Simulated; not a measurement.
## Elastic response of random wurtzite alloy of AlN and GaN (72 atoms)

Aim: relax random wurtzite alloy of AlN and GaN (72 atoms), then change its volume and shape to read moduli from the stress.

Main program and level: unnamed code; Kohn-Sham DFT, PBE, PAW (set soft_2), plane waves.

## 1. The starting structure

The cell holds 72 atoms: 27 Al, 36 N and 9 Ga. Its edges and angles: a = 9.394 Å, b = 9.394 Å, c = 10.066 Å, α = 90.0°, β = 90.0°, γ = 120.0°. It derives from AlN (wurtzite) and GaN, repeated 3×3×2. Wurtzite AlN, 3 x 3 x 2 conventional cells, 9 of 36 Al sites given to Ga at random (x = 0.250), lattice by Vegard's rule (a = 3.131 Å, c = 5.033 Å); not relaxed, displaced by a Gaussian of 0.02 Å.

As a file:

```xyz
72
Lattice="9.3939 0.0000 0.0000 -4.6970 8.1354 0.0000 0.0000 0.0000 10.0656" Properties=species:S:1:pos:R:3 pbc="T T T"
Al    0.0067    0.0172    0.0108
N    -0.0149    1.8314    0.6042
Al   -0.0002    1.8074    2.4973
N     9.3558    0.0129    3.1050
Ga    0.0060    0.0132    5.0238
N    -0.0258    1.8261    5.6372
Al   -0.0129    1.8221    7.5211
N     0.0060    0.0386    8.1398
Al    7.8076    2.7367    0.0045
N    -1.6100    4.4928    0.6023
Al   -1.5839    4.5121    2.5012
N     7.8112    2.7218    3.1243
Ga   -1.5700    2.7480    4.9968
N    -1.5699    4.5133    5.6446
Al   -1.5901    4.4915    7.5484
N     7.8161    2.7252    8.1423
Al    6.2354    5.4097   10.0386
N    -3.1278    7.2208    0.5830
Al   -3.1504    7.2349    2.5551
N     6.2421    5.4065    3.1100
Al    6.2188    5.4010    5.0590
N    -3.1269    7.2297    5.6554
Al   -3.1050    7.2414    7.5398
N    -3.1323    5.4535    8.1203
Al    3.1630    0.0086    0.0056
N     3.1544    1.8120    0.5943
Al    3.1296    1.8475    2.4979
N    -1.5853    8.1257    3.1352
Al   -1.5534    8.1195    5.0537
N     3.1487    1.7843    5.6139
Al    3.1403    1.8061    7.5394
N     3.1163    0.0002    8.1703
Al    1.6013    2.7057   10.0595
N     1.5648    4.5418    0.6143
Al    1.5764    4.4932    2.5070
N     1.5594    2.7404    3.1467
Ga    1.5846    2.7304    5.0547
N     1.5849    4.5739    5.6296
Al    1.6055    4.5525    7.5683
N     1.5763    2.7312    8.1187
Al   -0.0345    5.4215   10.0540
N    -0.0010    7.2309    0.6502
Al   -0.0135    7.2091    2.5171
N    -0.0142    5.4224    3.1115
Al   -0.0045    5.4146    5.0355
N    -0.0304    7.2260    5.6487
Ga    0.0065    7.2539    7.5371
N     0.0200    5.4484    8.1417
Ga    6.2817    0.0281    0.0182
N     6.2763    1.8319    0.5681
Ga    6.2766    1.8095    2.4995
N     1.5900    8.1201    3.1355
Al    6.2560    0.0311    5.0595
N     6.2219    1.8374    5.6595
Al    6.3145    1.7943    7.5849
N     6.2635    0.0287    8.1515
Al    4.6895    2.7093   10.0478
N     4.6871    4.5209    0.6240
Al    4.6792    4.5027    2.5076
N     4.7101    2.7058    3.1037
Al    4.6849    2.7061    5.0005
N     4.7008    4.5412    5.6416
Al    4.6791    4.5141    7.5377
N     4.6874    2.6972    8.1644
Ga    3.1214    5.4221    0.0161
N     3.1342    7.2908    0.5980
Ga    3.1290    7.2115    2.5105
N     3.1502    5.4152    3.1145
Al    3.1594    5.3764    5.0619
N     3.1567    7.2249    5.5951
Ga    3.1221    7.2377    7.5364
N     3.1127    5.4155    8.1500
```

Limits known from the start: Sampling is at Γ alone.

## 2. Single point at the start

The forces at the start show how far the geometry lies from a minimum of this functional.

File input.yaml:

```yaml
crystal:
  lattice:
    - [9.3939, 0.0, 0.0]
    - [-4.69695, 8.13536, 0.0]
    - [0.0, 0.0, 10.0656]
  atoms:
    - { symbol: Al, position: [0.00177, 0.00212, 0.00107] }
    - { symbol: "N", position: [0.11097, 0.22512, 0.06003] }
    - { symbol: Al, position: [0.11106, 0.22216, 0.2481] }
    - { symbol: "N", position: [0.99674, 0.00159, 0.30848] }
    - { symbol: Ga, position: [0.00145, 0.00162, 0.49911] }
    - { symbol: "N", position: [0.10948, 0.22446, 0.56005] }
    - { symbol: Al, position: [0.11061, 0.22397, 0.74721] }
    - { symbol: "N", position: [0.00301, 0.00475, 0.80868] }
    - { symbol: Al, position: [0.99934, 0.3364, 0.00045] }
    - { symbol: "N", position: [0.10474, 0.55226, 0.05984] }
    - { symbol: Al, position: [0.10871, 0.55463, 0.24849] }
    - { symbol: "N", position: [0.9988, 0.33457, 0.31039] }
    - { symbol: Ga, position: [0.00176, 0.33779, 0.49642] }
    - { symbol: "N", position: [0.11027, 0.55477, 0.56078] }
    - { symbol: Al, position: [0.10678, 0.5521, 0.74992] }
    - { symbol: "N", position: [0.99953, 0.33498, 0.80892] }
    - { symbol: Al, position: [0.99625, 0.66496, 0.99732] }
    - { symbol: "N", position: [0.11083, 0.88758, 0.05792] }
    - { symbol: Al, position: [0.10929, 0.88932, 0.25384] }
    - { symbol: "N", position: [0.99677, 0.66457, 0.30897] }
    - { symbol: Al, position: [0.99395, 0.66389, 0.5026] }
    - { symbol: "N", position: [0.11147, 0.88867, 0.56185] }
    - { symbol: Al, position: [0.11453, 0.89012, 0.74907] }
    - { symbol: "N", position: [0.00174, 0.67035, 0.80674] }
    - { symbol: Al, position: [0.33724, 0.00106, 0.00056] }
    - { symbol: "N", position: [0.44716, 0.22273, 0.05904] }
    - { symbol: Al, position: [0.4467, 0.22709, 0.24816] }
    - { symbol: "N", position: [0.33065, 0.99881, 0.31148] }
    - { symbol: Al, position: [0.33366, 0.99805, 0.50208] }
    - { symbol: "N", position: [0.44485, 0.21933, 0.55773] }
    - { symbol: Al, position: [0.4453, 0.22201, 0.74903] }
    - { symbol: "N", position: [0.33175, 2.0e-05, 0.81171] }
    - { symbol: Al, position: [0.33675, 0.33258, 0.99939] }
    - { symbol: "N", position: [0.44572, 0.55828, 0.06103] }
    - { symbol: Al, position: [0.44396, 0.5523, 0.24907] }
    - { symbol: "N", position: [0.33443, 0.33685, 0.31262] }
    - { symbol: Ga, position: [0.33649, 0.33562, 0.50218] }
    - { symbol: "N", position: [0.44983, 0.56222, 0.55929] }
    - { symbol: Al, position: [0.45071, 0.5596, 0.7519] }
    - { symbol: "N", position: [0.33566, 0.33572, 0.80658] }
    - { symbol: Al, position: [0.32953, 0.66641, 0.99885] }
    - { symbol: "N", position: [0.4443, 0.88882, 0.0646] }
    - { symbol: Al, position: [0.44163, 0.88614, 0.25007] }
    - { symbol: "N", position: [0.33175, 0.66652, 0.30912] }
    - { symbol: Al, position: [0.3323, 0.66556, 0.50027] }
    - { symbol: "N", position: [0.44087, 0.88822, 0.56119] }
    - { symbol: Ga, position: [0.44652, 0.89165, 0.7488] }
    - { symbol: "N", position: [0.33699, 0.66972, 0.80886] }
    - { symbol: Ga, position: [0.67043, 0.00345, 0.00181] }
    - { symbol: "N", position: [0.78071, 0.22518, 0.05644] }
    - { symbol: Ga, position: [0.77937, 0.22243, 0.24832] }
    - { symbol: "N", position: [0.66832, 0.99813, 0.31151] }
    - { symbol: Al, position: [0.66787, 0.00382, 0.50265] }
    - { symbol: "N", position: [0.77526, 0.22585, 0.56226] }
    - { symbol: Al, position: [0.78247, 0.22055, 0.75355] }
    - { symbol: "N", position: [0.66853, 0.00353, 0.80984] }
    - { symbol: Al, position: [0.66572, 0.33303, 0.99823] }
    - { symbol: "N", position: [0.77681, 0.55571, 0.06199] }
    - { symbol: Al, position: [0.77485, 0.55347, 0.24913] }
    - { symbol: "N", position: [0.6677, 0.3326, 0.30835] }
    - { symbol: Al, position: [0.66503, 0.33263, 0.49679] }
    - { symbol: "N", position: [0.77952, 0.55821, 0.56048] }
    - { symbol: Al, position: [0.77553, 0.55487, 0.74886] }
    - { symbol: "N", position: [0.66475, 0.33154, 0.81112] }
    - { symbol: Ga, position: [0.66552, 0.66649, 0.0016] }
    - { symbol: "N", position: [0.78174, 0.89619, 0.05941] }
    - { symbol: Ga, position: [0.77631, 0.88644, 0.24941] }
    - { symbol: "N", position: [0.66816, 0.66564, 0.30942] }
    - { symbol: Al, position: [0.66676, 0.66087, 0.50289] }
    - { symbol: "N", position: [0.78008, 0.88808, 0.55586] }
    - { symbol: Ga, position: [0.77718, 0.88966, 0.74873] }
    - { symbol: "N", position: [0.66419, 0.66568, 0.80969] }
kpoints:
  mp_grid: { grid: [1, 1, 1] }
hamiltonian:
  xc: pbe
scf:
  occupations: { method: fixed }
output:
  forces: true
```

Started as:

```bash
> dft run input.yaml --threads 4 --pin off --max-ram 8192MiB --backend cpu --events-out ev --progress --plain --runs-dir out
```

Numbers of over 12 decimals in the logs are rounded to 6 here.

Output:

```text
[...]
Pseudopotentials: kind: paw
Pseudopotential: Al, paw, valence charge 3, recommended cutoff 420 eV (normal), Al.paw
Pseudopotential: N, paw, valence charge 5, recommended cutoff 420 eV (normal), N.paw
Pseudopotential: Ga, paw, valence charge 13, recommended cutoff 420 eV (normal), Ga.paw
[...]
Crystal: 72 atoms, lattice volume = 769.241 Å³
Basis set: ecut = 420 eV, 14937 PW (Γ), exchange–correlation on 128×128×144 points (8 copies of the dense FFT grid, shifted against one another)
Bands: 261, of which v1, the nominal top of the filled ones, is band 189 counted from 1 (188 counted from 0)
Symmetry: 1 space group operations
Space group: P1 (ITA 1), of the structure as read, at distance tolerance 9.2e-5 Å
k-points: 1
[...]
Initial density: superposition of atomic densities (neutral atoms: chi_scale 0, normalization atom), corrected by the library's trained network
Initial wavefunctions: pseudopotential atomic-orbital guess
[...]
SCF iter   1: F=—  HF=-62460.397203 eV  |F-HF|=—  |Δ(HF+E_count)|=         —  Δρ=4.29e-3  dr2=1.54e-1  ethr=1.77e-3  ⟨swp⟩=5.0  Hψ=877  notcnv=0  defer=68
preconditioner: auto → Resta (q_TF=auto, 2.424 Å⁻¹)  ε∞=4.1  [insulator: Δε(μ)=3.512 eV  Ē_g=14.750 eV  n_scr=198 (ndim 8)  ℏωp=26.0 eV  f_vac=0.000  ε∞_Penn≈4.1]
SCF iter   2: F=—  HF=-62460.362251 eV  |F-HF|=—  |Δ(HF+E_count)|=   3.50e-2  Δρ=1.73e-3  dr2=1.67e-2  ethr=4.07e-5  ⟨swp⟩=3.0  Hψ=373  notcnv=0  defer=70
SCF iter   3: F=—  HF=-62460.362617 eV  |F-HF|=—  |Δ(HF+E_count)|=   3.66e-4  Δρ=8.06e-4  dr2=4.31e-3  ethr=4.41e-6  ⟨swp⟩=2.0  Hψ=301  notcnv=0  defer=53
automatic band count: iteration 3 solves 244 bands in place of 261: the levels show a gap, and the empty bands left out lie too high to hold charge; the band table lists the bands solved (type scf.n_extra_bands for more)
SCF iter   4: F=—  HF=-62460.363260 eV  |F-HF|=—  |Δ(HF+E_count)|=   6.43e-4  Δρ=1.95e-4  dr2=2.50e-4  ethr=1.14e-6  ⟨swp⟩=2.0  Hψ=350  notcnv=0  defer=53
SCF iter   5: F=—  HF=-62460.363201 eV  |F-HF|=—  |Δ(HF+E_count)|=   5.84e-5  Δρ=8.16e-5  dr2=3.73e-5  ethr=6.61e-8  ⟨swp⟩=2.0  Hψ=382  notcnv=0  defer=51
SCF iter   6: F=—  HF=-62460.361020 eV  |F-HF|=—  |Δ(HF+E_count)|=   2.18e-3  Δρ=2.48e-5  dr2=4.29e-6  ethr=9.86e-9  ⟨swp⟩=2.0  Hψ=433  notcnv=0  defer=52
SCF iter   7: F=—  HF=-62460.361021 eV  |F-HF|=—  |Δ(HF+E_count)|=   1.18e-6  Δρ=8.79e-6  dr2=5.25e-7  ethr=1.13e-9  ⟨swp⟩=2.0  Hψ=382  notcnv=0  defer=52
SCF iter   8: F=-62460.361021 eV  HF=-62460.361021 eV  |F-HF|=6.98e-9  |Δ(HF+E_count)|=   1.83e-7  Δρ=2.01e-6  dr2=3.22e-8  ethr=2.65e-11  ⟨swp⟩=4.0  Hψ=734  notcnv=0
SCF 1 converged in 8 iterations: F = -62460.361021 eV  dr2 = 3.22e-8
[...]
SCF converged after 8 iterations
Free energy (F): -62460.361021 eV
Harris-Foulkes:  -62460.361021 eV  (|F-HF|=6.98e-9)
Internal energy: -62460.361021 eV  (E = F + TS)
E sigma→0 (E₀):  -62460.361021 eV
Fermi energy:    7.954440 eV
--- Per-component energies (eV) ---
[...]
Σ components = -62460.361021   (vs F -62460.361021, Δ=0.00e0)
--- Forces (eV/Å), atoms counted from 1 ---
  atom   1  Al     0.24105755     0.01589362    -0.34184888
  atom   2  N      0.46290029     0.10744236    -0.23809518
  atom   3  Al    -0.15174423     0.21604085     0.45489621
  atom   4  N      1.52278132     0.58244294    -0.61219265
[...]
atom  72  N      0.82266659    -0.39743600    -0.44433110
  max |Σ_I F_I| component: 3.27e-4 eV/Å
```

Run time: 4.7 s. Hardware: 4 threads of Arm Neoverse V1, shared host; peak memory 0.89 GiB; 18 s of CPU time.

The column dr2 measures how far the density is from self-consistency, as an energy; F and HF (Harris–Foulkes) agree once it is small.

The r.m.s. force at the start is 0.54 eV/Å.

## 3. Cell and atoms relaxed

The cell is relaxed with the atoms, since the starting lattice needn't suit this functional.

File input.yaml:

```yaml
crystal:
  lattice:
    - [9.3939, 0.0, 0.0]
    - [-4.69695, 8.13536, 0.0]
    - [0.0, 0.0, 10.0656]
  atoms:
    [... the 72 atom lines of step 2 ...]
kpoints:
  mp_grid: { grid: [1, 1, 1] }
hamiltonian:
  xc: pbe
scf:
  occupations: { method: fixed }
output:
  forces: true
relax:
  f_tol: 0.05
  max_steps: 150
  cell: {}
```

Output:

```text
[...]
Crystal: 72 atoms, lattice volume = 769.241 Å³
Basis set: ecut = 420 eV, 14937 PW (Γ), exchange–correlation on 128×128×144 points (8 copies of the dense FFT grid, shifted against one another)
Bands: 261, of which v1, the nominal top of the filled ones, is band 189 counted from 1 (188 counted from 0)
Symmetry: 1 space group operations
[...]
k-points: 1
[...]
SCF iter   1: F=—  HF=-62460.397203 eV  |F-HF|=—  |Δ(HF+E_count)|=         —  Δρ=4.29e-3  dr2=1.54e-1  ethr=1.77e-3  ⟨swp⟩=5.0  Hψ=877  notcnv=0  defer=68
[...]
SCF iter   8: F=-62460.361021 eV  HF=-62460.361021 eV  |F-HF|=6.98e-9  |Δ(HF+E_count)|=   1.82e-7  Δρ=2.01e-6  dr2=3.22e-8  ethr=2.65e-11  ⟨swp⟩=4.0  Hψ=734  notcnv=0
SCF 1 converged in 8 iterations: F = -62460.361021 eV  dr2 = 3.22e-8
[...]
relax step   1: F+E_penalty+E_count = -62460.36102106 eV  Δ(F+E_penalty+E_count) = +0.000e0 eV  max|allowed force component| = 1.577e0 eV/Å  Δτ_max = 0.0000 Å  P = +4.944 GPa  Ω = 769.241 Å³  (8 SCF iters, dr2 threshold 1.00e-7 eV, accepted)
[...]
relax step   2: F+E_penalty+E_count = -62461.57685546 eV  Δ(F+E_penalty+E_count) = -1.216e0 eV  max|allowed force component| = 7.416e-1 eV/Å  Δτ_max = 0.0586 Å  P = +1.905 GPa  Ω = 778.974 Å³  energy of the carried Pulay correction = -3.268e-2 eV  (7 SCF iters, dr2 threshold 7.20e-6 eV, accepted)
[...]
relax step   3: F+E_penalty+E_count = -62461.93589549 eV  Δ(F+E_penalty+E_count) = -3.590e-1 eV  max|allowed force component| = 1.028e-1 eV/Å  Δτ_max = 0.0437 Å  P = -0.020 GPa  Ω = 785.855 Å³  energy of the carried Pulay correction = -5.553e-2 eV  (6 SCF iters, dr2 threshold 7.20e-6 eV, accepted)
[...]
relax step   4: F+E_penalty+E_count = -62461.94043238 eV  Δ(F+E_penalty+E_count) = -4.537e-3 eV  max|allowed force component| = 9.563e-3 eV/Å  Δτ_max = 0.0078 Å  P = -0.005 GPa  Ω = 785.772 Å³  energy of the carried Pulay correction = -5.526e-2 eV  (6 SCF iters, dr2 threshold 6.61e-7 eV, accepted)
relax step   5: F+E_penalty+E_count = -62462.01645356 eV  Δ(F+E_penalty+E_count) = -7.602e-2 eV  max|allowed force component| = 9.586e-3 eV/Å  Δτ_max = 0.0000 Å  P = +0.120 GPa  Ω = 785.772 Å³  stress off target by 1.31e-1 GPa  SCF on the basis re-selected at this cell (its energy is not comparable with the rows above)  (6 SCF iters)
[...]
relax step   6: F+E_penalty+E_count = -62462.01507494 eV  Δ(F+E_penalty+E_count) = +1.379e-3 eV  max|allowed force component| = 1.495e-3 eV/Å  Δτ_max = 0.0007 Å  P = -0.005 GPa  Ω = 786.282 Å³  energy of the carried Pulay correction = -1.605e-3 eV  (6 SCF iters, dr2 threshold 4.26e-8 eV, accepted)
[...]
relax step   7: F+E_penalty+E_count = -62462.01507481 eV  Δ(F+E_penalty+E_count) = +1.312e-7 eV  max|allowed force component| = 1.493e-3 eV/Å  Δτ_max = 0.0000 Å  P = -0.004 GPa  Ω = 786.282 Å³  stress off target by 5.89e-3 GPa  SCF on the basis re-selected at this cell (its energy is not comparable with the rows above)  (5 SCF iters)
basis re-selected at this cell: Δ(F+E_penalty+E_count) = +1.312e-7 eV, ΔP = +0.001 GPa vs the last step (what re-selecting the basis moved, of the pressure what is left beyond the Pulay correction that the steps carried, after the strain that the cell walked since its last selection, [...]
SCF converged after 5 iterations
Free energy (F): -62462.015075 eV
[...]
Internal energy: -62462.015075 eV  (E = F + TS)
E sigma→0 (E₀):  -62462.015075 eV
Fermi energy:    7.673166 eV
[...]
Σ components = -62462.015075   (vs F -62462.015075, Δ=0.00e0)
--- Forces (eV/Å), atoms counted from 1 ---
  atom   1  Al    -0.00027832    -0.00060961    -0.00007598
  atom   2  N      0.00043248     0.00059284     0.00088749
  atom   3  Al    -0.00068833    -0.00044469    -0.00073166
  atom   4  N      0.00090872     0.00017212    -0.00056868
[...]
atom  72  N      0.00014747    -0.00049573     0.00043721
  max |Σ_I F_I| component: 5.76e-5 eV/Å
--- Stress (GPa, compression-positive) ---
       -0.004213      -0.000895       0.000570
       -0.000891      -0.003625       0.000464
        0.000570       0.000459      -0.005371
  P = ⅓ Tr σ = -0.0044 GPa (-0.044 kbar)
--- Relaxed structure (5 steps of the walk, 5 accepted, 2 SCFs on fresh bases) ---
  F+E_penalty+E_count = -62462.01507481 eV   max|allowed force component| = 1.493e-3 eV/Å   (the final SCF, on the basis selected at the relaxed cell)
  cell:  # Å, volume = 786.2821 Å³
    - [9.479244, -0.000910955, 7.669303113791048e-5]
    - [-4.740411, 8.209484, -0.000483472]
    - [8.217687799761033e-5, -0.000550738, 10.104456]
  atoms:
    - { symbol: Al, position: [0.00276764, 0.00117519, 0.00041944] }
    - { symbol: N, position: [0.111312, 0.223159, 0.056665] }
    - { symbol: Al, position: [0.112899, 0.223853, 0.246509] }
    - { symbol: N, position: [1.006940, 0.00420638, 0.304467] }
[...]
- { symbol: N, position: [0.664050, 0.661047, 0.804554] }
```

The job ended after 32 s (4 threads; peak memory 0.91 GiB).

The relaxation converged after 5 steps, with a largest force component of 0.0015 eV/Å.

[end of part 1 of 4]

[Logs are printed without paths, hosts, clocks, repeated set-up lines and the standing remarks that a program may print on its own settings, such as how far it seeks lower states.]

[Hosts, paths, dates, database ids (printed as entryN), source tags and the programs' standing remarks are cut or masked in the printed files.]
